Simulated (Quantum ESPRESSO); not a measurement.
# Carriers in BaCaS2 (invented, CuAu-ordered zincblende type), part 5 of 7

How do electrons and holes move in BaCaS2 (invented, CuAu-ordered zincblende type)? Find the band edges, their curvature and the transport coefficients against doping.

Quantum ESPRESSO 7.5; DFT PBE, scalar-relativistic, plane waves, SG15 norm-conserving pseudopotentials.

So far. Step 4 (Ground state): At this level the gap is 2.47 eV on the k-mesh of the self-consistent run, which can miss the band edges. Step 6 (Bands along a path): The path shows an indirect gap of 2.47 eV (valence top at M, conduction bottom at Γ). The least direct gap is 3.01 eV. The relaxed cell has a = 4.746, c = 6.548 Å (conventional setting).

## Step 7: Search between mesh points

An extremum need not lie on a mesh point. Small steps around each candidate give slope and curvature, and a Newton step moves towards the true extremum.

Input file bands.in:

```
&CONTROL
  verbosity = 'high'
  calculation = 'bands'
  prefix      = 'x'
  outdir      = './tmp'
  pseudo_dir  = './pseudo'
/
&SYSTEM
  nbnd = 26
  ibrav       = 0
  nat         = 4
  ntyp        = 3
  ecutwfc     = 60.0
  occupations = 'fixed'
/
&ELECTRONS
  diago_full_acc = .true.
  diago_thr_init = 1.0d-9
  conv_thr         = 1.0d-12
  mixing_beta      = 0.7
  electron_maxstep = 100
/
ATOMIC_SPECIES
 Ca     40.0780  Ca.upf
 Ba    137.3270  Ba.upf
 S      32.0600  S.upf
CELL_PARAMETERS angstrom
     4.745840652    0.000000000    0.000000000
     0.000000000    4.745840652    0.000000000
     0.000000000    0.000000000    6.547623763
ATOMIC_POSITIONS crystal
 Ca     0.000000000   0.000000000   0.000000000
 Ba     0.500000000   0.500000000   0.500000000
 S      0.000000000   0.500000000   0.215389768
 S      0.500000000   0.000000000   0.784610232
K_POINTS crystal
 19
   0.333333333 -0.500000000  0.000000000 1
   0.369574272 -0.500000000  0.000000000 1
   0.333333333 -0.463759061  0.000000000 1
   0.333333333 -0.500000000  0.050000000 1
   0.358959547 -0.474373786  0.000000000 1
   0.358959547 -0.525626214  0.000000000 1
   0.358959547 -0.500000000  0.035355339 1
   0.358959547 -0.500000000 -0.035355339 1
   0.333333333 -0.474373786  0.035355339 1
   0.333333333 -0.474373786 -0.035355339 1
   0.297092394 -0.500000000  0.000000000 1
   0.333333333 -0.536240939  0.000000000 1
   0.333333333 -0.500000000 -0.050000000 1
   0.307707120 -0.525626214  0.000000000 1
   0.307707120 -0.474373786  0.000000000 1
   0.307707120 -0.500000000 -0.035355339 1
   0.307707120 -0.500000000  0.035355339 1
   0.333333333 -0.525626214 -0.035355339 1
   0.333333333 -0.525626214  0.035355339 1
```

Command:

```console
$ OMP_NUM_THREADS=1 mpirun -n 4 pw.x -nk 4 -in bands.in > bands.out
```

Log:

```text
[banner, memory and clock lines left out]
Program PWSCF v.7.5

     Atomic positions and unit cell read from directory:
     ./tmp/x.save/

     Message from routine setup:
     using ibrav=0 with symmetry is DISCOURAGED, use correct ibrav instead

     G-vector sticks info

     bravais-lattice index     =            0
     lattice parameter (alat)  =       8.9683  a.u.
     unit-cell volume          =     995.1914 (a.u.)^3
     number of atoms/cell      =            4
     number of atomic types    =            3
     number of electrons       =        32.00
     number of Kohn-Sham states=           26
     kinetic-energy cutoff     =      60.0000  Ry
     charge density cutoff     =     240.0000  Ry
     Exchange-correlation= PBE
                           (   1   4   3   4   0   0   0)

     celldm(1)=   8.968339  celldm(2)=   0.000000  celldm(3)=   0.000000
     celldm(4)=   0.000000  celldm(5)=   0.000000  celldm(6)=   0.000000

     crystal axes: (cart. coord. in units of alat)
               a(1) = (   1.000000   0.000000   0.000000 )
               a(2) = (   0.000000   1.000000   0.000000 )
               a(3) = (   0.000000   0.000000   1.379655 )

     reciprocal axes: (cart. coord. in units 2 pi/alat)
               b(1) = (  1.000000  0.000000  0.000000 )
               b(2) = (  0.000000  1.000000  0.000000 )
               b(3) = (  0.000000  0.000000  0.724819 )

     PseudoPot. # 1 for Ca read from file:
     ./pseudo/Ca.upf
     Pseudo is Norm-conserving, Zval = 10.0
     Using radial grid of  602 points,  6 beta functions with:
                l(1) =   0
                l(2) =   0
                l(3) =   1
                l(4) =   1
                l(5) =   2
                l(6) =   2

     PseudoPot. # 2 for Ba read from file:
     ./pseudo/Ba.upf
     Pseudo is Norm-conserving, Zval = 10.0
     Using radial grid of  602 points,  8 beta functions with:
                l(1) =   0
                l(2) =   0
                l(3) =   1
                l(4) =   1
                l(5) =   2
                l(6) =   2
                l(7) =   3
                l(8) =   3

     PseudoPot. # 3 for S  read from file:
     ./pseudo/S.upf
     Pseudo is Norm-conserving, Zval =  6.0
     Using radial grid of  602 points,  4 beta functions with:
                l(1) =   0
                l(2) =   0
                l(3) =   1
                l(4) =   1

     atomic species   valence    mass     pseudopotential
     Ca               10.00    40.07800     Ca( 1.00)
     Ba               10.00   137.32700     Ba( 1.00)
     S                 6.00    32.06000     S ( 1.00)

      8 Sym. Ops. (no inversion) found

   Cartesian axes

     site n.     atom                  positions (alat units)
         1        Ca     tau(   1) = (   0.0000000   0.0000000   0.0000000  )
         2        Ba     tau(   2) = (   0.5000000   0.5000000   0.6898276  )
         3        S      tau(   3) = (   0.0000000   0.5000000   0.2971636  )
         4        S      tau(   4) = (   0.5000000   0.0000000   1.0824916  )

   Crystallographic axes

     site n.     atom                  positions (cryst. coord.)
         1        Ca     tau(   1) = (  0.0000000  0.0000000  0.0000000  )
         2        Ba     tau(   2) = (  0.5000000  0.5000000  0.5000000  )
         3        S      tau(   3) = (  0.0000000  0.5000000  0.2153898  )
         4        S      tau(   4) = (  0.5000000  0.0000000  0.7846102  )

     number of k points=    19
                       cart. coord. in units 2pi/alat
        k(    1) = (   0.3333333  -0.5000000   0.0000000), wk =   0.1052632
        k(    2) = (   0.3695743  -0.5000000   0.0000000), wk =   0.1052632
        k(    3) = (   0.3333333  -0.4637591   0.0000000), wk =   0.1052632
        k(    4) = (   0.3333333  -0.5000000   0.0362409), wk =   0.1052632
        k(    5) = (   0.3589595  -0.4743738   0.0000000), wk =   0.1052632
        k(    6) = (   0.3589595  -0.5256262   0.0000000), wk =   0.1052632
        [...]

                       cryst. coord.
        k(    1) = (   0.3333333  -0.5000000   0.0000000), wk =   0.1052632
        k(    2) = (   0.3695743  -0.5000000   0.0000000), wk =   0.1052632
        k(    3) = (   0.3333333  -0.4637591   0.0000000), wk =   0.1052632
        k(    4) = (   0.3333333  -0.5000000   0.0500000), wk =   0.1052632
        k(    5) = (   0.3589595  -0.4743738   0.0000000), wk =   0.1052632
        k(    6) = (   0.3589595  -0.5256262   0.0000000), wk =   0.1052632
        [...]

     Dense  grid:    62529 G-vectors     FFT dimensions: (  45,  45,  64)

     Dynamical RAM for                 wfc:       3.10 MB

     Dynamical RAM for     wfc (w. buffer):       3.10 MB

     Dynamical RAM for           str. fact:       2.86 MB

     Dynamical RAM for           local pot:       0.00 MB

     Dynamical RAM for          nlocal pot:       7.87 MB

     Dynamical RAM for                qrad:       8.96 MB

     Dynamical RAM for          rho,v,vnew:       5.83 MB

     Dynamical RAM for           G-vectors:       4.05 MB

     Dynamical RAM for          h,s,v(r/c):       0.12 MB

     Dynamical RAM for          <psi|beta>:       0.03 MB

     Dynamical RAM for                 psi:       6.20 MB

     Dynamical RAM for                hpsi:       6.20 MB

     Dynamical RAM for      wfcinit/wfcrot:       6.21 MB

     The potential is recalculated from file :
     ./tmp/x.save/charge-density

     Starting wfcs are random

     Band Structure Calculation
     Davidson diagonalization with overlap

     Computing kpt #:     1  of     5 on this pool

     Computing kpt #:     2  of     5 on this pool

     Computing kpt #:     3  of     5 on this pool

     Computing kpt #:     4  of     5 on this pool

     Computing kpt #:     5  of     5 on this pool

     ethr =  1.00E-09,  avg # of iterations = 76.9

     End of band structure calculation

          k = 0.3333-0.5000 0.0000 (  7840 PWs)   bands (ev):

   -36.1372 -22.7888 -17.2092 -17.1535 -17.1475  -8.5771  -8.4990  -8.0865
    -6.3411  -6.3272   1.6019   1.9914   2.4844   2.7961   2.8115   3.3293
     6.6599   6.8457   7.2761   8.5476   8.9636   9.0980   9.1876   9.5267
     9.7444  10.1755

          k = 0.3696-0.5000 0.0000 (  7830 PWs)   bands (ev):

   -36.1371 -22.7881 -17.2088 -17.1534 -17.1496  -8.5738  -8.5242  -8.0821
    -6.3288  -6.3207   1.5722   1.9637   2.4942   2.8220   2.8280   3.3606
     6.6762   6.7990   7.2235   8.5871   8.9076   9.1204   9.2390   9.4667
     9.7502  10.0915

          k = 0.3333-0.4638 0.0000 (  7825 PWs)   bands (ev):

   -36.1372 -22.7890 -17.2092 -17.1532 -17.1475  -8.5740  -8.4990  -8.0872
    -6.3564  -6.3146   1.6059   1.9957   2.4837   2.7833   2.8170   3.3261
     6.6629   6.8395   7.2793   8.5562   8.9646   9.0948   9.1815   9.5264
     9.7590  10.1694

          k = 0.3333-0.5000 0.0362 (  7830 PWs)   bands (ev):

   -36.1372 -22.7888 -17.2092 -17.1535 -17.1475  -8.5770  -8.4990  -8.0866
    -6.3412  -6.3276   1.6066   1.9981   2.4793   2.7967   2.8122   3.3210
     6.6642   6.8451   7.2765   8.5479   8.8964   9.1662   9.1739   9.5336
     9.7471  10.1822

     [... levels at further points cut ...]
          k = 0.3333-0.5256 0.0256 (  7826 PWs)   bands (ev):

   -36.1372 -22.7889 -17.2092 -17.1533 -17.1475  -8.5755  -8.4990  -8.0869
    -6.3504  -6.3194   1.6062   1.9969   2.4815   2.7892   2.8153   3.3236
     6.6636   6.8424   7.2780   8.5518   8.9243   9.1361   9.1782   9.5296
     9.7539  10.1758

     XML data file, pseudopotentials, collected wavefunctions
```

Elapsed: 19 s, on 4 MPI ranks of Intel Xeon Platinum 8375C at 2.90GHz (Ice Lake), shared host; peak memory 0.09 GiB; 74 s of CPU time.

## Step 8: Locating the extrema

Input file bands.in:

```
&CONTROL
  verbosity = 'high'
  calculation = 'bands'
  prefix      = 'x'
  outdir      = './tmp'
  pseudo_dir  = './pseudo'
/
&SYSTEM
  nbnd = 26
  ibrav       = 0
  nat         = 4
  ntyp        = 3
  ecutwfc     = 60.0
  occupations = 'fixed'
/
&ELECTRONS
  diago_full_acc = .true.
  diago_thr_init = 1.0d-9
  conv_thr         = 1.0d-12
  mixing_beta      = 0.7
  electron_maxstep = 100
/
ATOMIC_SPECIES
 Ca     40.0780  Ca.upf
 Ba    137.3270  Ba.upf
 S      32.0600  S.upf
CELL_PARAMETERS angstrom
     4.745840652    0.000000000    0.000000000
     0.000000000    4.745840652    0.000000000
     0.000000000    0.000000000    6.547623763
ATOMIC_POSITIONS crystal
 Ca     0.000000000   0.000000000   0.000000000
 Ba     0.500000000   0.500000000   0.500000000
 S      0.000000000   0.500000000   0.215389768
 S      0.500000000   0.000000000   0.784610232
K_POINTS crystal
 19
   0.312710048 -0.500000000  0.000000000 1
   0.324790361 -0.500000000  0.000000000 1
   0.312710048 -0.487919687  0.000000000 1
   0.312710048 -0.500000000  0.016666667 1
   0.321252120 -0.491457929  0.000000000 1
   0.321252120 -0.508542071  0.000000000 1
   0.321252120 -0.500000000  0.011785113 1
   0.321252120 -0.500000000 -0.011785113 1
   0.312710048 -0.491457929  0.011785113 1
   0.312710048 -0.491457929 -0.011785113 1
   0.300629735 -0.500000000  0.000000000 1
   0.312710048 -0.512080313  0.000000000 1
   0.312710048 -0.500000000 -0.016666667 1
   0.304167977 -0.508542071  0.000000000 1
   0.304167977 -0.491457929  0.000000000 1
   0.304167977 -0.500000000 -0.011785113 1
   0.304167977 -0.500000000  0.011785113 1
   0.312710048 -0.508542071 -0.011785113 1
   0.312710048 -0.508542071  0.011785113 1
```

Log:

```text
[banner, memory and clock lines left out]
Program PWSCF v.7.5

     Atomic positions and unit cell read from directory:
     ./tmp/x.save/

     Message from routine setup:
     using ibrav=0 with symmetry is DISCOURAGED, use correct ibrav instead

     G-vector sticks info

     bravais-lattice index     =            0
     lattice parameter (alat)  =       8.9683  a.u.
     unit-cell volume          =     995.1914 (a.u.)^3
     number of atoms/cell      =            4
     number of atomic types    =            3
     number of electrons       =        32.00
[...]
k = 0.3248-0.5000 0.0000 (  7832 PWs)   bands (ev):

[...]
9.7397  10.1970

          k = 0.3127-0.4879 0.0000 (  7826 PWs)   bands (ev):

[...]
9.7327  10.2267

          k = 0.3127-0.5000 0.0121 (  7826 PWs)   bands (ev):

[...]
9.7314  10.2278

     [... levels at further points cut ...]
          k = 0.3127-0.5085 0.0085 (  7822 PWs)   bands (ev):

[...]
-6.3509  -6.3301   1.6209   2.0108   2.4784   2.7776   2.8022   3.3077
     6.6575   6.8795   7.3032   8.5222   8.9956   9.0937   9.1508   9.5609
     9.7321  10.2272

     XML data file, pseudopotentials, collected wavefunctions
```

Run time: 20 s. Hardware: 4 MPI ranks; peak memory 0.09 GiB.

[end of part 5 of 7]

[Launcher and loader lines and one remark on files are left out of these logs.]

[Logs are printed without paths, hosts, clocks, repeated set-up lines and the standing remarks that a program may print on its own settings, such as how far it seeks lower states.]

[Hosts, paths, dates, database ids (printed as entryN), source tags and the programs' standing remarks are cut or masked in the printed files.]
